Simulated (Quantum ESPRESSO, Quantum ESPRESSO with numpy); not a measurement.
Computed results, one entry a study.

```xyz
2
Lattice="0.000 2.107 2.107 2.107 0.000 2.107 2.107 2.107 0.000" Properties=species:S:1:pos:R:3 pbc="T T T" subject="Band extrema and thermoelectric coefficients of MgO" method="DFT PBEsol, scalar-relativistic, plane waves, GBRV ultrasoft pseudopotentials" program="Quantum ESPRESSO 7.5 and Quantum ESPRESSO with numpy post-processing" settings_of_one_run="cutoff 45 Ry, 8×8×8 k-mesh, fixed occupations, SCF threshold 1.00e-11 Ry" cost="6 runs, 17 s in all on 4 MPI ranks of Intel Xeon Platinum 8375C at 2.90GHz (Ice Lake), shared host (the runs of this entry)" notes="Semilocal functionals usually give gaps that are too small, and light masses that are too light along with them. Without spin–orbit coupling the valence top is threefold; the coupling would split off one band and change the heavy-hole masses." gap="4.647 eV, direct" valence_band_maximum="Γ" conduction_band_minimum="Γ" electron_masses_m="0.342, 0.342, 0.342" hole_masses_along_100_from_the_top_branch_down_m="2.08, 2.08, 0.383" hole_masses_along_111_from_the_top_branch_down_m="3.57, 3.57, 0.331" seebeck_coefficient_at_300_k_p_type_1e19_cm_minus3_x_y_z="512, 512, 512 µV/K"
Mg    0.000    0.000    0.000
O     2.107    2.107    2.107
```

[Launcher and loader lines and one remark on files are left out of these logs.]

[Logs are printed without paths, hosts, clocks, repeated set-up lines and the standing remarks that a program may print on its own settings, such as how far it seeks lower states.]

[Hosts, paths, dates, database ids (printed as entryN), source tags and the programs' standing remarks are cut or masked in the printed files.]
